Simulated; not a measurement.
## Magnetoresistance across the layers: Pt(100) / 4 Fe(100) / 1 Pt(100) / 4 Fe(100) / Pt(100)

How do magnetoresistance and coupling change with the spacer in Pt(100) / 4 Fe(100) / 1 Pt(100) / 4 Fe(100) / Pt(100)?

Calculated with an electronic-structure code; plane-wave DFT, PBE, PAW files, collinear spin; ballistic transport by layer matching (Landauer), zero bias; PAW set soft_1.

In doubt: warnings of the run leave room for a lower electronic state, so energies may not be the lowest and differences between runs may mislead.

**1. The structure**

The cell holds 18 atoms: 10 Pt and 8 Fe. Cell: a = 2.773 Å, b = 2.773 Å, c = 31.860 Å, α = 90.0°, β = 90.0°, γ = 90.0°. It derives from Pt and Fe. Regions: lead, 9 atoms (9 Pt); films, 9 atoms (8 Fe and 1 Pt). The structure is stacked along c, and the current runs across the ab planes.

**2. Parallel, 1-layer spacer**

Two magnetic films with parallel starting moments sit in the lead. A narrow smearing and a dense mesh are used since the coupling energy is a small difference of large numbers. Energies from -0.27 to 0.27 eV in steps of 0.036 eV cover the slope of the Fermi function at 300 K, so the program can form a conductance.

The input, input.yaml:

```yaml
crystal:
  lattice:
    - [2.7731313745, 0.0, 0.0]
    - [0.0, 2.7731313745, 0.0]
    - [0.0, 0.0, 31.8600959416]
  atoms:
    - { symbol: Pt, position: [0.0, 0.0, 0.0307736048] }
    - { symbol: Pt, position: [0.5, 0.5, 0.0923208143] }
    - { symbol: Pt, position: [0.0, 0.0, 0.1538680238] }
    - { symbol: Pt, position: [0.5, 0.5, 0.2154152333] }
    - { symbol: Fe, position: [0.0, 0.0, 0.2702218321], spin: 3.0 }
    - { symbol: Fe, position: [0.5, 0.5, 0.3182878202], spin: 3.0 }
    - { symbol: Fe, position: [0.0, 0.0, 0.3663538083], spin: 3.0 }
    - { symbol: Fe, position: [0.5, 0.5, 0.4144197964], spin: 3.0 }
    - { symbol: Pt, position: [0.0, 0.0, 0.4692263952] }
    - { symbol: Fe, position: [0.5, 0.5, 0.5240329941], spin: 3.0 }
    - { symbol: Fe, position: [0.0, 0.0, 0.5720989822], spin: 3.0 }
    - { symbol: Fe, position: [0.5, 0.5, 0.6201649703], spin: 3.0 }
    - { symbol: Fe, position: [0.0, 0.0, 0.6682309584], spin: 3.0 }
    - { symbol: Pt, position: [0.5, 0.5, 0.7230375572] }
    - { symbol: Pt, position: [0.0, 0.0, 0.7845847667] }
    - { symbol: Pt, position: [0.5, 0.5, 0.8461319762] }
    - { symbol: Pt, position: [0.0, 0.0, 0.9076791857] }
    - { symbol: Pt, position: [0.5, 0.5, 0.9692263952] }
magnetization:
  spin_polarized: true
kpoints:
  mp_grid: { grid: [15, 15, 1] }
hamiltonian:
  xc: pbe
  pseudopotentials: { kind: paw, paw: { folder: soft_1 } }
scf:
  occupations: { method: fermi_dirac, width: 0.05 }
output:
  transmission:
    leads: [[0, 1]]
    kmesh: [22, 22]
    e_range: [-0.27, 0.27]
    de: 0.036
  write_potential: true
  write_density: true
  volumetric_format: npy
```

The run is started by

```sh
$ dft run input.yaml --threads 8 --pin off --max-ram 15360MiB --backend cpu --events-out ev --progress --plain --runs-dir out
```

Numbers of over 12 decimals in the logs are rounded to 6 here.

Log:

```text
Engine: dft, x86_64-unknown-linux-gnu
Pseudopotentials: kind: paw
Pseudopotential: Pt, paw, valence charge 18, recommended cutoff 420 eV (normal), soft_1/Pt.paw
Pseudopotential: Fe, paw, valence charge 16, recommended cutoff 420 eV (normal), soft_1/Fe.paw
Functional definition: PBE
  parameter kappa = 0.804
  parameter beta = 0.066725
  exchange = pbe_x(kappa = kappa, mu = beta*pi^2/3)
  correlation = pbe_c(beta = beta)
Crystal: 18 atoms, lattice volume = 245.012 Å³
Basis set: ecut = 420 eV, 4863 PW (Γ)
Bands: 200, of which v1, the nominal top of the filled ones, is band 154 counted from 1 (153 counted from 0)
Symmetry: 16 space group operations
Space group: P4/mmm (ITA 123), of the structure as read, at distance tolerance 6.3e-5 Å
Magnetic group: BNS 123.339 (UNI 999), of the structure as read, at distance tolerance 6.3e-5 Å
k-points: 36 of 225
Non-local potential: Pt, projectors of the file, l = 0: 3, l = 1: 2, l = 2: 2, l = 3: 1
Non-local potential: Fe, projectors of the file, l = 0: 3, l = 1: 2, l = 2: 3, l = 3: 1
PAW form: soft (Blöchl's): semilocal exchange-correlation on the pseudo side does not see the compensation charge
PAW one-centre angular grid: Pt, 590 points (default); XC on 64 Gauss nodes
PAW one-centre angular grid: Fe, 590 points (default); XC on 64 Gauss nodes
Initial density: superposition of atomic densities (chi_scale 0.1, normalization cell)
Starting moments: Σ|m| = 24 μB on 8 of 18 sites
Initial wavefunctions: pseudopotential atomic-orbital guess
Functional: x = pbe(κ = 0.804, μ = 0.219515), c = pbe(β = 0.066725)
SCF iter   1: F=—  HF=-161094.241678 eV  |F-HF|=—  |Δ(HF+E_count)|=         —  Δρ=8.73e-2 (↑6.73e-2 ↓8.73e-2)  dr2=1.82e3  dr2_m=2.80e0  M=17.999 μB ∫|m|=18.548 μB  β_m=0.30  ethr=3.10e-3  ⟨swp⟩=5.0  Hψ=44225  notcnv=0  defer=873
Mixer restart at iter 1: flushing history
preconditioner: auto → Kerker (q_TF=auto, 2.834 Å⁻¹)  [metal: Δε(μ)=0.001 eV  Ē_g=8.311 eV  σ=0.050 eV  W_gap=0.01  n_scr=96 (ndim 8)  ℏωp=30.4 eV  f_vac=0.000  D(μ)=22.72/eV (n_scr^D=280)]
spin=Collinear: Kerker preconditioning applied to the charge; magnetization (m = ρ↑ − ρ↓) channel mixes plain (no charge-response kernel on spin).
SCF iter   2: F=—  HF=-161094.209276 eV  |F-HF|=—  |Δ(HF+E_count)|=   3.24e-2  Δρ=5.02e-2 (↑3.78e-2 ↓5.02e-2)  dr2=7.61e2  dr2_m=7.42e-1  M=18.992 μB ∫|m|=19.700 μB  β_m=0.49  ethr=3.10e-3  ⟨swp⟩=2.0  Hψ=22306  notcnv=0  defer=1707
SCF iter   3: F=—  HF=-161092.798918 eV  |F-HF|=—  |Δ(HF+E_count)|=    1.41e0  Δρ=2.37e-2 (↑2.37e-2 ↓1.55e-2)  dr2=2.09e2  dr2_m=2.59e-1  M=20.564 μB ∫|m|=21.525 μB  β_m=0.50  ethr=3.10e-3  ⟨swp⟩=2.0  Hψ=23341  notcnv=0  defer=1752
SCF iter   4: F=—  HF=-161091.650242 eV  |F-HF|=—  |Δ(HF+E_count)|=    1.15e0  Δρ=1.68e-2 (↑1.57e-2 ↓1.68e-2)  dr2=1.43e1  dr2_m=2.30e-1  M=21.130 μB ∫|m|=22.229 μB  β_m=0.68  ethr=3.10e-3  ⟨swp⟩=2.0  Hψ=17568  notcnv=0  defer=1829
SCF iter   5: F=—  HF=-161091.864082 eV  |F-HF|=—  |Δ(HF+E_count)|=   2.14e-1  Δρ=2.36e-2 (↑2.27e-2 ↓2.36e-2)  dr2=4.71e1  dr2_m=4.52e-2  M=21.862 μB ∫|m|=22.873 μB  β_m=0.50  ethr=3.10e-3  ⟨swp⟩=2.0  Hψ=20091  notcnv=0  defer=1845  recentre
SCF iter   6: F=—  HF=-161091.346100 eV  |F-HF|=—  |Δ(HF+E_count)|=   5.18e-1  Δρ=6.66e-3 (↑3.84e-3 ↓6.66e-3)  dr2=2.98e-1  dr2_m=3.44e-2  M=21.898 μB ∫|m|=22.986 μB  β_m=0.62  ethr=3.10e-3  ⟨swp⟩=2.0  Hψ=17456  notcnv=0  defer=1978
SCF iter   7: F=—  HF=-161091.443866 eV  |F-HF|=—  |Δ(HF+E_count)|=         —  Δρ=4.30e-3 (↑1.84e-3 ↓4.30e-3)  dr2=3.88e-1  dr2_m=1.35e-2  M=22.107 μB ∫|m|=23.129 μB  β_m=0.62  ethr=9.69e-5  ⟨swp⟩=2.0  Hψ=16639  notcnv=0  defer=1978
SCF iter   8: F=—  HF=-161091.450336 eV  |F-HF|=—  |Δ(HF+E_count)|=   6.47e-3  Δρ=2.02e-3 (↑1.21e-3 ↓2.02e-3)  dr2=2.18e-1  dr2_m=2.19e-3  M=22.167 μB ∫|m|=23.177 μB  β_m=0.71  ethr=9.69e-5  ⟨swp⟩=1.8  Hψ=15091  notcnv=0  defer=1978
SCF iter   9: F=—  HF=-161091.449343 eV  |F-HF|=—  |Δ(HF+E_count)|=   9.93e-4  Δρ=9.20e-4 (↑9.20e-4 ↓8.81e-4)  dr2=3.52e-2  dr2_m=2.45e-4  M=22.156 μB ∫|m|=23.170 μB  β_m=0.85  ethr=7.08e-5  ⟨swp⟩=1.6  Hψ=15992  notcnv=0  defer=1964
[...]
SCF iter  13: F=—  HF=-161091.452886 eV  |F-HF|=—  |Δ(HF+E_count)|=   2.45e-5  Δρ=6.16e-5 (↑4.81e-5 ↓6.16e-5)  dr2=1.95e-4  dr2_m=1.82e-6  M=22.168 μB ∫|m|=23.181 μB  β_m=0.65  ethr=2.77e-7  ⟨swp⟩=1.2  Hψ=14478  notcnv=0  defer=1939
SCF iter  14: F=—  HF=-161091.452893 eV  |F-HF|=—  |Δ(HF+E_count)|=   7.37e-6  Δρ=3.17e-5 (↑1.84e-5 ↓3.17e-5)  dr2=7.66e-5  dr2_m=4.31e-7  M=22.170 μB ∫|m|=23.182 μB  β_m=0.82  ethr=6.34e-8  ⟨swp⟩=1.0  Hψ=14400  notcnv=0  defer=1939
SCF iter  15: F=—  HF=-161091.452891 eV  |F-HF|=—  |Δ(HF+E_count)|=   2.11e-6  Δρ=4.16e-5 (↑3.68e-5 ↓4.16e-5)  dr2=1.91e-5  dr2_m=1.13e-7  M=22.170 μB ∫|m|=23.181 μB  β_m=0.65  ethr=2.49e-8  ⟨swp⟩=1.7  Hψ=15603  notcnv=0  defer=1939
SCF iter  16: F=—  HF=-161091.452891 eV  |F-HF|=—  |Δ(HF+E_count)|=   1.75e-7  Δρ=1.40e-5 (↑1.40e-5 ↓1.35e-5)  dr2=5.46e-6  dr2_m=1.18e-7  M=22.170 μB ∫|m|=23.182 μB  β_m=0.62  ethr=6.22e-9  ⟨swp⟩=2.0  Hψ=22899  notcnv=0  defer=1939
SCF iter  17: F=—  HF=-161091.452892 eV  |F-HF|=—  |Δ(HF+E_count)|=   5.77e-7  Δρ=9.34e-6 (↑4.65e-6 ↓9.34e-6)  dr2=2.13e-6  dr2_m=3.27e-8  M=22.170 μB ∫|m|=23.182 μB  β_m=0.69  ethr=1.77e-9  ⟨swp⟩=1.0  Hψ=14429  notcnv=0  defer=1939
SCF iter  18: F=—  HF=-161091.452892 eV  |F-HF|=—  |Δ(HF+E_count)|=   2.62e-9  Δρ=4.50e-6 (↑3.16e-6 ↓4.50e-6)  dr2=1.36e-6  dr2_m=2.74e-9  M=22.170 μB ∫|m|=23.182 μB  β_m=0.82  ethr=6.93e-10  ⟨swp⟩=1.4  Hψ=14521  notcnv=0  defer=1939
SCF iter  19: F=—  HF=-161091.452892 eV  |F-HF|=—  |Δ(HF+E_count)|=   1.96e-8  Δρ=3.60e-6 (↑3.60e-6 ↓3.24e-6)  dr2=2.41e-7  dr2_m=1.90e-9  M=22.171 μB ∫|m|=23.182 μB  β_m=0.63  ethr=4.41e-10  ⟨swp⟩=1.0  Hψ=14400  notcnv=0  defer=1939
SCF iter  20: F=—  HF=-161091.452892 eV  |F-HF|=—  |Δ(HF+E_count)|=   7.63e-9  Δρ=1.39e-6 (↑1.26e-6 ↓1.39e-6)  dr2=1.06e-8  dr2_m=1.43e-9  M=22.171 μB ∫|m|=23.182 μB  β_m=0.56  ethr=7.83e-11  ⟨swp⟩=2.0  Hψ=19458  notcnv=0  defer=1939
SCF iter  21: F=—  HF=-161091.452892 eV  |F-HF|=—  |Δ(HF+E_count)|=   4.69e-9  Δρ=3.57e-6 (↑1.27e-6 ↓3.57e-6)  dr2=4.58e-7  dr2_m=4.46e-9  M=22.171 μB ∫|m|=23.182 μB  β_m=0.56  ethr=3.46e-12  ⟨swp⟩=2.0  Hψ=19087  notcnv=0  defer=1939
SCF iter  22: F=-161091.452892 eV  HF=-161091.452892 eV  |F-HF|=6.92e-8  |Δ(HF+E_count)|=   2.74e-9  Δρ=1.62e-6 (↑7.32e-7 ↓1.62e-6)  dr2=7.02e-8  dr2_m=7.55e-10  M=22.171 μB ∫|m|=23.182 μB  ethr=3.46e-12  ⟨swp⟩=8.7  Hψ=55528  notcnv=0
SCF 1 converged in 22 iterations: F = -161091.452892 eV  dr2 = 7.02e-8
  greatest PAW one-centre occupation: 1.001 electrons in one spin orbital (limit 2), on the Fe atom at site 9 (counted from 0), in its partial waves of l = 1
WARN: an SCF from antiferromagnetic starting moments (0.00, 0.00, 0.00, 0.00, -3.00, -3.00, -3.00, -3.00, 0.00, 3.00, 3.00, 3.00, 3.00, 0.00, 0.00, 0.00, 0.00, 0.00 Bohr magnetons, atom by atom) was not made, by what the run has read of turns of its moments that order reads lower: the deck asks for what bars it, or types moments that do (magnetization.spin_polarized, in the input reference, names some of the keys), o [...]
transmission: 894 of 8892 steps passed
transmission: 1782 of 8892 steps passed
[...]
transmission: 8892 of 8892 steps passed
SCF converged after 22 iterations
Magnetization: 22.1706 μB (165.0853 up, 142.9147 down)
Absolute magnetization: 23.1871 μB (∫|ρ↑−ρ↓|, with the PAW one-centre terms)
Spin contamination: 0.9088 ħ² per cell (⟨S²⟩ above its minimum at these occupations)
Per-site moments (μB) at R_I (Å): [(-0.00489641, 1.143917), (0.00992974, 1.143917), (0.044921, 1.143917), (0.305224, 1.083089), (2.755270, 1.026311), (2.550051, 1.026311), (2.534560, 1.026311), (2.774128, 1.026311), (0.466557, 1.083089), (2.774128, 1.026311), (2.534560, 1.026311), (2.550051, 1.026311), (2.755270, 1.026311), (0.305224, 1.083089), (0.044921, 1.143917), (0.00992974, 1.143917), (-0.00489641, 1.143917), (0.000908421, 1.143917)]
Free energy (F): -161091.452892 eV
Harris-Foulkes:  -161091.452892 eV  (|F-HF|=6.92e-8)
Internal energy: -161091.264309 eV  (E = F + TS)
E sigma→0 (E₀):  -161091.358600 eV
Entropy (-TS):   -0.188582 eV (-10.477 meV/atom)
Fermi energy:    21.320564 eV
--- Per-component energies (eV) ---
  E_band       = -3025.177364
  E_kinetic    = 8608.227329
  E_local      = -35572.470799  (includes V_loc(G=0)·N_el)
  E_nonlocal   = 4364.981763
  E_hartree    = 14605.260004
  E_xc         = -3209.053433
  E_vxc        = -3851.821546  (∫ρ·V_xc dr)
  E_paw        = -105899.807845  (= ΣΔE_a)
  E_vpaw       = -5784.605095  (= ΣTr[D̂ρ^β])
  E_aug_tail   = 0.002311  (compensation charges beyond the density's cutoff)
  E_ewald      = -43988.403639
  E_smearing   = -0.188582  (= −TS)
  E_closure    = 0.000000  (closes the sum)
  Σ components = -161091.452892   (vs F -161091.452892, Δ=0.00e0)
--- Band table (eV; the first three rows and the last of 72) ---
  k-point 0 ↑: bands = [... 150 lower, 20.0901, 20.1091, 20.1091, 20.1720, 20.2774, 20.3542, 20.5179, 20.5679, ... 42 higher]
  k-point 1 ↑: bands = [... 150 lower, 20.1103, 20.1154, 20.1385, 20.2239, 20.3013, 20.3640, 20.3646, 20.3793, ... 42 higher]
  k-point 2 ↑: bands = [... 150 lower, 19.9793, 20.0220, 20.0261, 20.0549, 20.1361, 20.2705, 20.2750, 20.3767, ... 42 higher]
  k-point 35 ↓: bands = [... 150 lower, 23.0418, 23.1034, 23.2105, 23.2588, 23.3414, 23.3424, 23.3469, 23.3578, ... 42 higher]
--- Transmission ---
  basis      : 69 plane waves across, 57 finite elements along
  points     : 78, standing for a mesh of 22 x 22
  filling    : by the input's occupations and mesh, since the crystals that have channels conduct as metals do. If one of these is a semiconductor, that mesh has misplaced its level
  energies   : 16 from -0.270000 to 0.270000 eV about the Fermi level, 0.036000 eV apart; the leads are filled to 0.000000 eV, and channels, transmission and decay are at 0.018000 eV
  crystal 0  : Pt1, at the sites [0, 1], period 1.9609 Å, over 17.65 Å; its Hamiltonian steps by up to 6.8 meV
    offset         : up to 0.0000 Å between an atom of the period and one for which it stands
    filled         : 15.4 meV over the level at which it is neutral
    channels       : 1.969008e0 up, 1.969008e0 down
    conductance    : 2.0708e15 S/m² at 300 K; may be off by some 0.0 % by where its bands' edges are placed, 7.4 % from the k-mesh, 3.1 % from the distance to neutral
    slowest decay  : 0.0261 /Å at (0.4545, 0.4091)
  junction   : crystal 0 to crystal 0, -0.70 to 29.20 Å
    transmission   : 6.982566e-1 up, 2.881874e-1 down
    conductance    : 4.8151e14 S/m² at 300 K (5.0094e14 on every other point, 4.8470e14 on every other energy)
    error estimate : 0.7 % from the energy spacing and 1.2 % from band edges of the leads and from resonances (wavevectors taken as independent; lower de), 6.4 % from the k-mesh, 8.3 % from the steps of its leads' Hamiltonians or their offsets (lay more layers), 0.2 % from the distance to neutral
    resistance     : 1.4564e-3 Ω µm² beyond half of each lead's own
```

The job ended after 4.3 min (8 threads of Intel Xeon at 2.70GHz, shared host; peak memory 3.6 GiB; 25 min of CPU time).

In the SCF lines HF is the Harris–Foulkes energy and dr2 the Hartree energy of the density residual, in eV; the loop may stop once dr2 is under the threshold and the program's other checks hold. Hψ counts applications of the Hamiltonian.

Numbers from this step:

```yaml
free_energy: -161091.4529 eV
energy_at_zero_smearing: -161091.3586 eV
fermi_energy: 21.32 eV
magnetization: 22.17 μB
absolute_magnetization: 23.19 μB
cell_area: 7.690 Å²
step_of_the_lead_s_potential: 6.8 meV
ballistic_conductance_of_the_lead: 2.07e15 S/m²
estimated_errors_of_the_lead_s_conductance: 0, 7.4, 3.1 % (band edges, k-mesh, distance from neutral)
lead_conductance_per_cell: 2.055 G₀
conductance_of_the_junction: 4.82e14 S/m²
junction_conductance_per_cell: 0.4779 G₀
estimated_errors_of_the_junction_s_conductance: 0.7, 1.2, 6.4, 8.3, 0.2 % (energy step, band edges, k-mesh, leads' steps, distance from neutral)
area_resistance_that_the_stack_adds_contact_term_taken_off_spin_by_spin: 1.456 fΩ m²
```

Per spin. Transmission, zone mean against energy, zero at the Fermi level:

| energy (eV) | T up | T down |
| --- | --- | --- |
| -0.270 | 1.14 | 0.140 |
| -0.234 | 1.04 | 0.111 |
| -0.198 | 0.980 | 0.105 |
| -0.162 | 0.901 | 0.143 |
| -0.126 | 0.836 | 0.155 |
| -0.090 | 0.792 | 0.211 |
| -0.054 | 0.740 | 0.210 |
| -0.018 | 0.722 | 0.227 |
| 0.018 | 0.698 | 0.288 |
| 0.054 | 0.670 | 0.239 |
| 0.090 | 0.670 | 0.237 |
| 0.126 | 0.672 | 0.240 |
| 0.162 | 0.663 | 0.260 |
| 0.198 | 0.662 | 0.217 |
| 0.234 | 0.687 | 0.257 |
| 0.270 | 0.687 | 0.218 |

Per spin. Open channels, zone mean against energy, zero at the Fermi level:

| energy (eV) | lead up | lead down |
| --- | --- | --- |
| -0.270 | 2.43 | 2.43 |
| -0.234 | 2.47 | 2.40 |
| -0.198 | 2.47 | 2.47 |
| -0.162 | 2.49 | 2.49 |
| -0.126 | 2.36 | 2.36 |
| -0.090 | 2.30 | 2.28 |
| -0.054 | 2.32 | 2.36 |
| -0.018 | 2.21 | 2.21 |
| 0.018 | 1.97 | 1.97 |
| 0.054 | 1.84 | 1.84 |
| 0.090 | 1.68 | 1.68 |
| 0.126 | 1.54 | 1.53 |
| 0.162 | 1.46 | 1.42 |
| 0.198 | 1.29 | 1.31 |
| 0.234 | 1.29 | 1.26 |
| 0.270 | 1.23 | 1.23 |

Transmission over k1 and k2. At -0.0180 eV from the Fermi level (the log's summary may quote the solved energy on the other side of it), spin up.

Values, 12 rows by 16 columns, each cell a mean:
```
0.67 0.71 0.67 0.36 0.19 0.01 0.03 0.38 0.55 0.26 0.02 0.02 0.30 0.38 0.75 0.61
0.53 0.56 1.08 1.06 0.95 0.91 0.90 0.96 0.98 0.93 0.91 0.91 0.98 1.10 0.94 0.52
0.01 0.36 0.96 1.04 1.02 1.00 0.99 1.00 1.00 0.99 0.99 1.01 1.03 1.04 0.85 0.20
0.00 0.02 0.82 1.00 1.00 0.99 0.99 0.99 0.99 0.99 0.99 0.99 1.00 1.00 0.55 0.02
0.02 0.08 0.82 0.99 0.99 1.00 0.99 0.95 0.92 0.96 0.99 0.99 0.99 0.99 0.58 0.08
0.07 0.60 0.97 1.00 1.00 0.99 0.95 0.78 0.70 0.84 0.96 0.99 1.00 0.99 0.94 0.43
0.04 0.33 0.90 0.99 1.00 0.99 0.97 0.90 0.80 0.92 0.98 1.00 0.99 0.99 0.76 0.24
0.01 0.01 0.82 1.00 0.99 0.99 1.00 0.98 0.97 0.99 1.00 0.99 0.99 1.00 0.54 0.02
0.01 0.17 0.87 1.02 1.02 1.00 0.99 1.00 0.99 1.00 0.99 1.00 1.02 1.01 0.68 0.09
0.20 0.45 1.05 1.08 1.02 1.00 0.99 0.99 0.99 0.99 0.99 1.00 1.03 1.11 0.92 0.33
0.46 0.83 0.88 0.79 0.58 0.37 0.37 0.72 0.86 0.59 0.37 0.38 0.71 0.76 1.00 0.61
1.46 0.53 0.67 0.04 0.01 0.01 0.03 0.08 0.13 0.06 0.02 0.00 0.01 0.21 0.50 0.85
```
Columns: k1 (b1) from -0.5 to 0.455; rows upwards: k2 (b2) from -0.5 to 0.455.

Open channels over k1 and k2. At -0.0180 eV from the Fermi level (the log's summary may quote the solved energy on the other side of it), spin up.

Values, 12 rows by 16 columns, each cell a mean:
```
0.94 0.74 1.96 3.20 3.26 2.26 1.69 3.21 4.00 2.41 1.98 2.51 3.38 2.88 1.55 0.64
2.60 2.23 1.91 2.09 2.03 1.27 0.91 2.50 3.09 1.90 0.94 1.54 2.06 2.06 1.87 2.48
3.95 3.22 2.13 2.00 2.00 1.97 1.57 2.33 2.93 1.93 1.74 2.00 2.00 2.00 2.33 3.52
4.00 2.12 1.19 1.88 2.00 2.00 2.00 2.00 2.20 2.00 2.00 2.00 2.00 1.74 0.94 3.06
2.78 1.52 1.03 1.31 1.83 2.00 2.00 2.00 2.07 2.00 2.00 2.00 1.71 1.21 0.81 2.21
2.55 4.00 3.18 3.00 2.71 2.05 2.00 2.40 3.27 2.25 2.00 2.20 2.83 3.00 3.45 4.00
2.30 2.60 2.11 2.09 2.03 2.00 2.00 2.00 2.40 2.00 2.00 2.00 2.06 2.09 2.13 2.84
3.82 1.74 0.85 1.56 1.97 2.00 2.00 2.00 2.00 2.00 2.00 2.00 1.94 1.35 0.55 2.78
4.00 2.86 1.85 2.00 2.00 2.00 1.88 2.12 2.67 1.98 1.95 2.00 2.00 1.97 1.86 3.43
3.54 2.93 2.12 2.00 2.00 1.74 1.15 2.45 3.00 1.91 1.27 1.88 2.00 2.00 2.29 3.10
0.98 1.33 1.63 2.67 2.38 0.86 0.64 2.79 3.64 1.95 0.69 1.26 2.53 2.45 1.50 1.26
2.67 0.70 2.11 3.71 4.00 4.00 3.09 2.66 2.91 2.41 3.64 4.00 4.00 3.39 1.34 1.12
```
Columns: k1 (b1) from -0.5 to 0.455; rows upwards: k2 (b2) from -0.5 to 0.455.

The lead's potential steps by 6.8 meV from period to period, small in itself. The program estimates the junction's conductance to 6.4 % from the k-mesh, 0.2 % from the leads' distance from neutral and 8.3 % from their steps.

By hand: 1/G − 1/G_lead = 1/0.4815 − 1/2.071 = 1.59 fΩ m² with G in 10¹⁵ S/m²; the program, which takes the two spins apart, gives 1.46.

[end of part 1 of 3]

[Logs are printed without paths, hosts, clocks, repeated set-up lines and the standing remarks that a program may print on its own settings, such as how far it seeks lower states.]

[Hosts, paths, dates, database ids (printed as entryN), source tags and the programs' standing remarks are cut or masked in the printed files.]
